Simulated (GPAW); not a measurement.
Records of electronic-structure calculations.

```json
{"subject": "Screening of a field by 2H-TaSSe monolayer", "lattice_ang": [[3.4091, 0.0, 0.0], [-1.7045, 2.9523, 0.0], [0.0, 0.0, 19.2341]], "atoms": [["Se", 0.3333, 0.6667, 0.4159], ["Ta", 0.0, 0.0, 0.5056], ["S", 0.3333, 0.6667, 0.5841]], "method": "GPAW, PAW setups; slab in vacuum (and 2 further levels or steps)", "program": "GPAW 26.7.0", "settings_of_one_run": "mode pw, cutoff 400 eV, PBE, k mesh (9, 9), fermi-dirac smearing, smearing width 0.05 eV, nbands 160, dipole on, probe 5.8 Å, vac 8 Å", "cost": "10 runs, 7 min in all on 1 thread of INTEL XEON PLATINUM 8581C at 2.10GHz (Emerald Rapids), shared host (the runs of this entry)", "notes": "The relaxation of atoms and cell ran in a fully periodic cell without the dipole layer, so the atoms of this polar layer felt a small spurious field. The cell holds an odd number of electrons, so without spin polarisation it must come out metallic and without a moment, whatever its true state. The layer’s cell and atoms come from the relaxation; spin-orbit coupling and temperature are left out.", "results": {"work_function_upper_and_lower_face": "5.737 and 5.489 eV", "dipole_along_the_normal": "-0.0138 e Å", "induced_dipole_per_field": "0.295 e Å per V/Å", "out_of_plane_polarisability_per_area_alpha_eps_0_a": "5.31 Å"}}
```

[Logs are printed without paths, hosts, clocks, repeated set-up lines and the standing remarks that a program may print on its own settings, such as how far it seeks lower states.]

[Hosts, paths, dates, database ids (printed as entryN), source tags and the programs' standing remarks are cut or masked in the printed files.]
